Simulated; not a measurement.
# TiTeS monolayer, Janus: modes against uniaxial strain along the armchair direction, normal to a, with the width clamped

Wanted: the shifts of the zone-centre modes of TiTeS monolayer, Janus with strain.

Program: an electronic-structure code. Level of theory: DFT PBEsol, scalar-relativistic, plane waves, PAW; PAW set soft_1. Results are calculated unless marked as measured.

Report form: the programs' logs are mostly left out.

## 1. The structure

The cell holds 3 atoms: 1 Ti, 1 S and 1 Te. Cell: a = 3.500 Å, b = 3.500 Å, c = 30.000 Å, α = 90.0°, β = 90.0°, γ = 120.0°. Vacuum lies along c. The height across the vacuum is the one that the program set for its solve, not the one typed.

## 2. A rough relaxation first

The start is far from rest, so a relaxation with loose tolerances brings it close first. The program lengthens the typed cell of 20.0 Å along the normal to 30.0 Å, as its cut-off of the electrostatics needs, and moves no atom.

input.yaml reads:

```yaml
crystal:
  lattice:
    - [3.5, 0.0, 0.0]
    - [-1.75, 3.03109, 0.0]
    - [0.0, 0.0, 20.0]
  atoms:
    - { symbol: Ti, position: [0.0, 0.0, 0.5] }
    - { symbol: S, position: [0.333333, 0.666667, 0.575] }
    - { symbol: Te, position: [0.666667, 0.333333, 0.42] }
  periodic: [true, true, false]
kpoints:
  mp_grid: { grid: [6, 6, 1] }
hamiltonian:
  xc: pbesol
  pseudopotentials: { kind: paw, paw: { folder: soft_1 }, xc_functional: pbe }
scf:
  occupations: { method: gaussian, width: 0.1 }
output:
  forces: true
  stress: true
  eigenvalues: true
relax:
  adjacent_minimum: "off"
  f_tol: 0.05
  max_steps: 80
  cell: { stress_2d_tol: 0.02 }
```

Run with:

```bash
$ dft run input.yaml --threads 4 --pin off --max-ram 16384MiB --backend cpu --events-out ev --progress --plain --runs-dir out
```

Run time: 17 s. Hardware: 4 threads of Arm Neoverse V1, shared host; peak memory 0.59 GiB.

The steps of the relaxation:

| step | energy less that of the first step (eV) | largest force component (eV/Å) | volume (Å³) |
| --- | --- | --- | --- |
| 1 | 0.0000 | 4.3289 | 318.26 |
| 2 | -0.5873 | 0.6370 | 321.37 |
| 3 | -0.6199 | 0.2255 | 326.11 |
| 4 | -0.6232 | 0.0162 | 324.97 |
| 5 | -0.6233 | 0.0037 | 324.60 |
| 6 | -0.6233 | 0.0000 | 324.46 |
| 7* | -0.6236 | 0.0001 | 324.46 |

Relaxation steps marked * repeat the geometry before them on a plane-wave basis chosen anew for their cell, so energy and pressure can jump there.

The run keeps the 6 symmetry operations that it works with, so distortions that break them were not tested.

| cell as run | before | after | change |
| --- | --- | --- | --- |
| a (Å) | 3.500 | 3.534 | +1.0 % |
| b (Å) | 3.500 | 3.534 | +1.0 % |

The atoms that moved most (Å, along periodic axes as changes of fractional coordinates times the final cell, across vacuum about the mean position):

| atom | dx | dy | dz | length |
| --- | --- | --- | --- | --- |
| Ti1 | 0.000 | 0.000 | 0.188 | 0.188 |
| Te3 | 0.000 | 0.000 | -0.096 | 0.096 |
| S2 | 0.000 | 0.000 | -0.092 | 0.092 |

Final coordinates:

```cif
data_structure
_symmetry_space_group_name_H-M 'P 1'
_symmetry_Int_Tables_number 1
_cell_length_a 3.5339
_cell_length_b 3.5339
_cell_length_c 30.0000
_cell_angle_alpha 90.000
_cell_angle_beta 90.000
_cell_angle_gamma 120.000
_cell_volume 324.46
loop_
_atom_site_label
_atom_site_type_symbol
_atom_site_fract_x
_atom_site_fract_y
_atom_site_fract_z
_atom_site_occupancy
Ti1 Ti 0.00000 0.00000 0.33960 1
S2 S 0.33333 0.66667 0.38026 1
Te3 Te 0.66667 0.33333 0.27681 1
```

Numbers from this step:

* gap on the k-mesh: 0 eV
* area per atom: 3.605 Å²

The relaxation ends with a largest force component of 7.1e-5 eV/Å.

## 3. Bringing the structure to rest

The cell and atoms are relaxed, since residual forces and stress would shift the frequencies.

input.yaml, the sections that differ from step 2:

```yaml
crystal:
  lattice:
    - [3.5338809099, 0.0, 0.0]
    - [-1.766940455, 3.060430642, 0.0]
    - [0.0, 0.0, 30.0]
  atoms:
    - { symbol: Ti, position: [0.0, 0.0, 0.3395998532] }
    - { symbol: S, position: [0.3333333333, 0.6666666667, 0.38025988] }
    - { symbol: Te, position: [0.6666666667, 0.3333333333, 0.2768069335] }
  periodic: [true, true, false]
kpoints:
  mp_grid: { grid: [15, 15, 1] }
relax:
  adjacent_minimum: "off"
  f_tol: 0.005
  max_steps: 80
  cell: { stress_2d_tol: 0.02 }
# hamiltonian, scf, output: as in step 2
```

Elapsed: 34 s, on 4 threads; peak memory 0.7 GiB; 2.2 min of CPU time.

The steps of the relaxation:

| step | energy less that of the first step (eV) | largest force component (eV/Å) | volume (Å³) |
| --- | --- | --- | --- |
| 1 | 0.0000 | 0.0414 | 324.46 |
| 2 | -0.0006 | 0.0714 | 322.61 |
| 3 | -0.0009 | 0.0163 | 322.35 |
| 4 | -0.0010 | 0.0012 | 321.90 |
| 5* | -0.0009 | 0.0012 | 321.90 |

Relaxation steps marked * repeat the geometry before them on a plane-wave basis chosen anew for their cell, so energy and pressure can jump there.

The run keeps the 6 symmetry operations that it works with, so distortions that break them were not tested.

| cell as run | before | after | change |
| --- | --- | --- | --- |
| a (Å) | 3.534 | 3.520 | -0.4 % |
| b (Å) | 3.534 | 3.520 | -0.4 % |

The atoms that moved most (Å, along periodic axes as changes of fractional coordinates times the final cell, across vacuum about the mean position):

| atom | dx | dy | dz | length |
| --- | --- | --- | --- | --- |
| S2 | 0.000 | 0.000 | 0.011 | 0.011 |
| Te3 | 0.000 | 0.000 | -0.010 | 0.010 |

The relaxed structure:

```
Ti S Te
1.0
     3.51996    0.00000    0.00000
    -1.75998    3.04837    0.00000
     0.00000    0.00000   30.00000
Ti S Te
1 1 1
Cartesian
  0.0000 0.0000 10.1872
  0.0000 2.0322 11.4189
  1.7600 1.0161 8.2939
```

Numbers from this step:

```
area per atom : 3.577 Å²
```

The relaxation ends with a largest force component of 0.0012 eV/Å.

## 4. Tight relaxation

Phonons need small forces and stress, so the relaxation is finished with tight tolerances on 15×15×1 k points.

input.yaml reads:

```yaml
crystal:
  lattice:
    - [3.5199590756, 0.0, 0.0]
    - [-1.7599795378, 3.0483739797, 0.0]
    - [0.0, 0.0, 30.0]
  atoms:
    - { symbol: Ti, position: [0.0, 0.0, 0.3395746393] }
    - { symbol: S, position: [0.3333333333, 0.6666666667, 0.3806300945] }
    - { symbol: Te, position: [0.6666666667, 0.3333333333, 0.276461933] }
  periodic: [true, true, false]
kpoints:
  mp_grid: { grid: [15, 15, 1] }
hamiltonian:
  xc: pbesol
  pseudopotentials: { kind: paw, paw: { folder: soft_1 }, xc_functional: pbe }
scf:
  occupations: { method: methfessel_paxton, width: 0.2 }
output:
  forces: true
  stress: true
  eigenvalues: true
  write_density: true
  write_potential: true
  elf: true
  volumetric_format: npy
relax:
  adjacent_minimum: "off"
  f_tol: 0.001
  max_steps: 60
  cell: { stress_2d_tol: 0.002 }
```

Run time: 33 s. Hardware: 4 threads; peak memory 0.7 GiB.

Little changed from the start: no atom moved by 0.005 Å and no cell edge by 0.1 %.

This step gave:

```
area per atom : 3.578 Å²
```

Valence density in the ac plane at fractional y = 0.333, with atoms of Te within 0.2 Å of it. It is the smooth field of the valence electrons, not physical close to the nuclei.

Values in e/Å³, 24 rows by 14 columns, each cell a mean:
```
 0  0  0  0  0  0  0  0  0  0  0  0  0  0
 0  0  0  0  0  0  0  0  0  0  0  0  0  0
 0  0  0  0  0  0  0  0  0  0  0  0  0  0
 0  0  0  0  0  0  0  0  0  0  0  0  0  0
 0  0  0  0  0  0  0  0  0  0  0  0  0  0
 0  0  0  0  0  0  0  0  0  0  0  0  0  0
 0  0  0  0  0  0  0  0  0  0  0  0  0  0
 0  0  0  0  0  0  0  0  0  0  0  0  0  0
 0  0  0  0  0  0  0  0  0  0  0  0  0  0
 0  0  0  0  0  0  0  0  0  0  0  0  0  0
 0  0  0  0  0  0  0  0  0  0  0  0  0  0
 0  0  0  0  0  0  0  0  0  0  0  0  0  0
 0  0  0  0  0  0  0  0  0  0  0  0  0  0
 0  0  0  0  0  0  0  0  0  0  0  0  0  0
 0  0  0  0  0  0  0  0  0  0  0  0  0  0
 0  0  0  0  0  0  0  0  0  0  0  0  0  0
 0  0  0  0  0  0  0  1  1  2  2  1  1  0
 0  0  0  0  0  0  1  3  7 10  9  4  2  1
 0  0  0  0  0  0  0  0  0  0  0  0  0  0
 0  0  0  0  0  0  0  0  0  0  0  0  0  0
 0  0  0  0  0  0  0  0  0  0  0  0  0  0
 0  0  0  0  0  0  0  0  0  0  0  0  0  0
 0  0  0  0  0  0  0  0  0  0  0  0  0  0
 0  0  0  0  0  0  0  0  0  0  0  0  0  0
```
Columns run along a (3.5 Å), rows up along c (30.0 Å). Atoms in or near the plane, at fractional coordinates: Te at (0.67, 0.28).

ELF in the ac plane at fractional y = 0.333, with atoms of Te within 0.2 Å of it. It is the smooth field of the valence electrons, not physical close to the nuclei.

Ten even steps from '_' (0.00) to '@' (0.80), each cell a mean:
```
____________________________
____________________________
____________________________
____________________________
____________________________
____________________________
____________________________
____________________________
____________________________
____________________________
____________________________
____________________________
____________________________
::------::..______________..
%%@@@@@@@@##==..______..--++
------------::::::....::::--
++--::::==++****++++++++****
##==::--**##**==::..::--++**
==..____::++%%@@@@@@@@@@%%##
____________..::::----::..__
____________________________
____________________________
____________________________
____________________________
```
Columns run along a (3.5 Å), rows up along c (30.0 Å). Atoms in or near the plane, at fractional coordinates: Te at (0.67, 0.28).

Electrostatic potential energy in the ac plane at fractional y = 0.333, with atoms of Te within 0.2 Å of it. With pseudopotentials it is smooth inside the atoms' cores, unlike the true potential.

Values in eV, 24 rows by 14 columns, each cell a mean:
```
  0   0   0   0   0   0   0   0   0   0   0   0   0   0
  0   0   0   0   0   0   0   0   0   0   0   0   0   0
  0   0   0   0   0   0   0   0   0   0   0   0   0   0
  0   0   0   0   0   0   0   0   0   0   0   0   0   0
  0   0   0   0   0   0   0   0   0   0   0   0   0   0
  0   0   0   0   0   0   0   0   0   0   0   0   0   0
  0   0   0   0   0   0   0   0   0   0   0   0   0   0
  0   0   0   0   0   0   0   0   0   0   0   0   0   0
  0   0   0   0   0   0   0   0   0   0   0   0   0   0
  0   0   0   0   0   0   0   0   0   0   0   0   0   0
  0   0   0   0   0   0   0   0   0   0   0   0   0   0
  0   0   0   0   0   0   0   0   0   0   0   0   0   0
  0   0   0   0   0   0   0   0   0   0   0   0   0   0
  0   0   0   0   0   0   0   0   0   0   0   0   0   0
 -4  -6  -6  -6  -5  -3  -2  -1  -1  -1  -1  -1  -1  -2
 -8 -11 -12 -12  -9  -7  -5  -3  -2  -2  -2  -3  -4  -6
 -7  -6  -6  -6  -6  -8  -9 -10 -11 -11 -11 -11 -10  -9
 -7  -4  -3  -3  -6 -11 -14 -14  -9  -6  -6 -12 -14 -13
 -1  -1  -1  -1  -1  -2  -3  -4  -5  -5  -5  -4  -3  -2
  0   0   0   0   0   0   0   0   0   0   0   0   0   0
  0   0   0   0   0   0   0   0   0   0   0   0   0   0
  0   0   0   0   0   0   0   0   0   0   0   0   0   0
  0   0   0   0   0   0   0   0   0   0   0   0   0   0
  0   0   0   0   0   0   0   0   0   0   0   0   0   0
```
Columns run along a (3.5 Å; values clipped at the 3rd and 97th percentile), rows up along c (30.0 Å). Atoms in or near the plane, at fractional coordinates: Te at (0.67, 0.28).

The largest force component left is 0.10 meV/Å, within the tolerances set.

## 5. Modes at rest

The force constants come from the linear response of the density to a displacement.

The modes at rest are the reference of the series.

input.yaml, the sections that differ from step 4:

```yaml
crystal:
  lattice:
    - [3.5206158462, 0.0, 0.0]
    - [-1.7603079231, 3.0489427598, 0.0]
    - [0.0, 0.0, 30.0]
  atoms:
    - { symbol: Ti, position: [0.0, 0.0, 0.3395603608] }
    - { symbol: S, position: [0.3333333333, 0.6666666667, 0.3806069914] }
    - { symbol: Te, position: [0.6666666667, 0.3333333333, 0.2764993147] }
  periodic: [true, true, false]
output:
  eigenvalues: true
phonons:
  method: dfpt
# kpoints, hamiltonian, scf: as in step 4
# relax: removed
```

Elapsed: 1.8 min, on 4 threads; peak memory 1.8 GiB; 7.1 min of CPU time.

Numbers from this step:

- sum-rule residual before enforcement: 5.86e-5 eV/Å²
- point group: 3m
- highest optical mode at the zone centre (no LO-TO term): 367.9 cm⁻¹
- lowest optical zone-centre mode: 120.4 cm⁻¹

Patterns of degenerate modes are one choice out of their space. Modes at Γ, with each element's share of the kinetic energy:

| mode | frequency (cm⁻¹) | symmetry | Ti % | S % | Te % |
| --- | --- | --- | --- | --- | --- |
| 1 | 0.0 | acoustic | 23 | 15 | 61 |
| 2 | 0.0 | acoustic | 23 | 15 | 61 |
| 3 | 0.0 | acoustic | 23 | 15 | 61 |
| 4 | 120.4 | E | 39 | 23 | 38 |
| 5 | 120.4 | E | 39 | 23 | 38 |
| 6 | 205.0 | A1 | 18 | 46 | 36 |
| 7 | 265.0 | E | 38 | 62 | 0 |
| 8 | 265.0 | E | 38 | 62 | 0 |
| 9 | 367.9 | A1 | 59 | 38 | 3 |

Displacements in mode 4 (120.4 cm⁻¹), the largest set to 1:
```
Ti1 -0.14  1.00  0.00
S2  -0.13  0.93  0.00
Te3  0.08 -0.61  0.00
```

Displacements in mode 7 (265.0 cm⁻¹), the largest set to 1:
```
Ti1  0.01 -0.64  0.00
S2  -0.01  1.00  0.00
Te3  0.00 -0.01  0.00
```

Before it was imposed, the acoustic sum rule was missed by 5.9e-5 eV/Å². Small misses are needed for a sound result but don't prove that mesh and cutoff are converged. The lowest optical mode is real, 120 cm⁻¹.

## 6. Relaxation of a member: uniaxial strain of +5 % along the armchair direction, normal to a, with the width clamped

The cell takes a uniaxial strain of +5 % along the armchair direction, normal to a, with the width clamped. The cell is held, and the atoms relax in it.

input.yaml, the sections that differ from step 5:

```yaml
crystal:
  lattice:
    - [3.5206158462, 0.0, 0.0]
    - [-1.7603079231, 3.2013898977, 0.0]
    - [0.0, 0.0, 30.0]
  atoms:
    - { symbol: Ti, position: [0.0010302519, 0.0020605039, 0.3398130253] }
    - { symbol: S, position: [0.3297756892, 0.6595513785, 0.3793019606] }
    - { symbol: Te, position: [0.6691940588, 0.3383881177, 0.277551681] }
  periodic: [true, true, false]
output:
  forces: true
  stress: true
  eigenvalues: true
relax:
  adjacent_minimum: "off"
  f_tol: 0.001
  max_steps: 60
# kpoints, hamiltonian, scf: as in step 5
# phonons: removed
```

Elapsed: 73 s, on 4 threads; peak memory 0.89 GiB.

Relaxation path:

| step | energy less that of the first step (eV) | largest force component (eV/Å) |
| --- | --- | --- |
| 1 | 0.0000 | 0.0894 |
| 2 | -0.0003 | 0.0890 |
| 3 | -0.0007 | 0.0157 |
| 4 | -0.0008 | 0.0077 |
| 5 | -0.0008 | 0.0006 |
| 6 | -0.0008 | 0.0006 |

Forces are held to the 2 operations that the run works with; a distortion that breaks them can't arise in this run.

The atoms that moved most (Å):

| atom | dx | dy | dz | length |
| --- | --- | --- | --- | --- |
| S2 | 0.000 | -0.005 | -0.009 | 0.011 |
| Te3 | 0.000 | 0.004 | 0.008 | 0.008 |

The relaxed structure:

```xyz
3
Lattice="3.5206 0.0000 0.0000 -1.7603 3.2014 0.0000 0.0000 0.0000 30.0000" Properties=species:S:1:pos:R:3
Ti    0.0000    0.0076   10.1964
S     0.0000    2.1068   11.3696
Te    1.7603    1.0871    8.3341
```

This step gave:

- area per atom: 3.757 Å²

The largest force component left is 0.62 meV/Å.

## 7. Modes of this member: uniaxial strain of +5 % along the armchair direction, normal to a, with the width clamped

The zone-centre modes follow for uniaxial strain of +5 % along the armchair direction, normal to a, with the width clamped.

input.yaml, the sections that differ from step 6:

```yaml
crystal:
  lattice:
    - [3.5206158462, 0.0, 0.0]
    - [-1.7603079231, 3.2013898977, 0.0]
    - [0.0, 0.0, 30.0]
  atoms:
    - { symbol: Ti, position: [0.0011796314, 0.002359263, 0.3398790461] }
    - { symbol: S, position: [0.3290385423, 0.6580770848, 0.3789854283] }
    - { symbol: Te, position: [0.6697818261, 0.3395636523, 0.2778021925] }
  periodic: [true, true, false]
output:
  eigenvalues: true
phonons:
  method: dfpt
# kpoints, hamiltonian, scf: as in step 6
# relax: removed
```

Run time: 2.6 min. Hardware: 4 threads; peak memory 2 GiB; 10 min of CPU time.

Numbers from this step:

```yaml
sum_rule_residual_before_enforcement: 4.71e-5 eV/Å²
point_group: m
highest_optical_mode_at_the_zone_centre_no_lo_to_term: 348.9 cm⁻¹
lowest_optical_zone_centre_mode: 115.8 cm⁻¹
```

Patterns of degenerate modes are one choice out of their space. The modes at Γ (shares of kinetic energy by element, %):

| mode | frequency (cm⁻¹) | symmetry | Ti % | S % | Te % |
| --- | --- | --- | --- | --- | --- |
| 1 | 0.0 | acoustic | 23 | 15 | 61 |
| 2 | 0.0 | acoustic | 23 | 15 | 61 |
| 3 | 0.0 | acoustic | 23 | 15 | 61 |
| 4 | 115.8 | A' | 42 | 20 | 38 |
| 5 | 117.4 | A'' | 42 | 19 | 38 |
| 6 | 201.8 | A' | 17 | 47 | 36 |
| 7 | 253.0 | A'' | 35 | 65 | 0 |
| 8 | 253.6 | A' | 35 | 65 | 0 |
| 9 | 348.9 | A' | 59 | 38 | 3 |

The lowest optical mode is real, 116 cm⁻¹, and the highest lies at 348.9 cm⁻¹.

For the highest optical mode at the zone centre (no LO-TO term), step 5 gave 368 cm⁻¹; this run, with strain 5 %, gives 349 cm⁻¹ (-5 %).

## 8. Relaxation of a member: uniaxial strain of -3 % along the armchair direction, normal to a, with the width clamped

The cell takes a uniaxial strain of -3 % along the armchair direction, normal to a, with the width clamped. The cell is held, and the atoms relax in it.

input.yaml, the sections that differ from step 7:

```yaml
crystal:
  lattice:
    - [3.5206158462, 0.0, 0.0]
    - [-1.7603079231, 2.957474477, 0.0]
    - [0.0, 0.0, 30.0]
  atoms:
    - { symbol: Ti, position: [-0.000586002, -0.001172004, 0.3394566414] }
    - { symbol: S, position: [0.3354398583, 0.6708797167, 0.3812657886] }
    - { symbol: Te, position: [0.6651461436, 0.3302922873, 0.275944237] }
  periodic: [true, true, false]
output:
  forces: true
  stress: true
  eigenvalues: true
relax:
  adjacent_minimum: "off"
  f_tol: 0.001
  max_steps: 60
# kpoints, hamiltonian, scf: as in step 7
# phonons: removed
```

It took 67 s on 4 threads; peak memory 0.84 GiB; 4.4 min of CPU time.

(Continued in part 2 of 2.)

[Logs are printed without paths, hosts, clocks, repeated set-up lines and the standing remarks that a program may print on its own settings, such as how far it seeks lower states.]

[Hosts, paths, dates, database ids (printed as entryN), source tags and the programs' standing remarks are cut or masked in the printed files.]
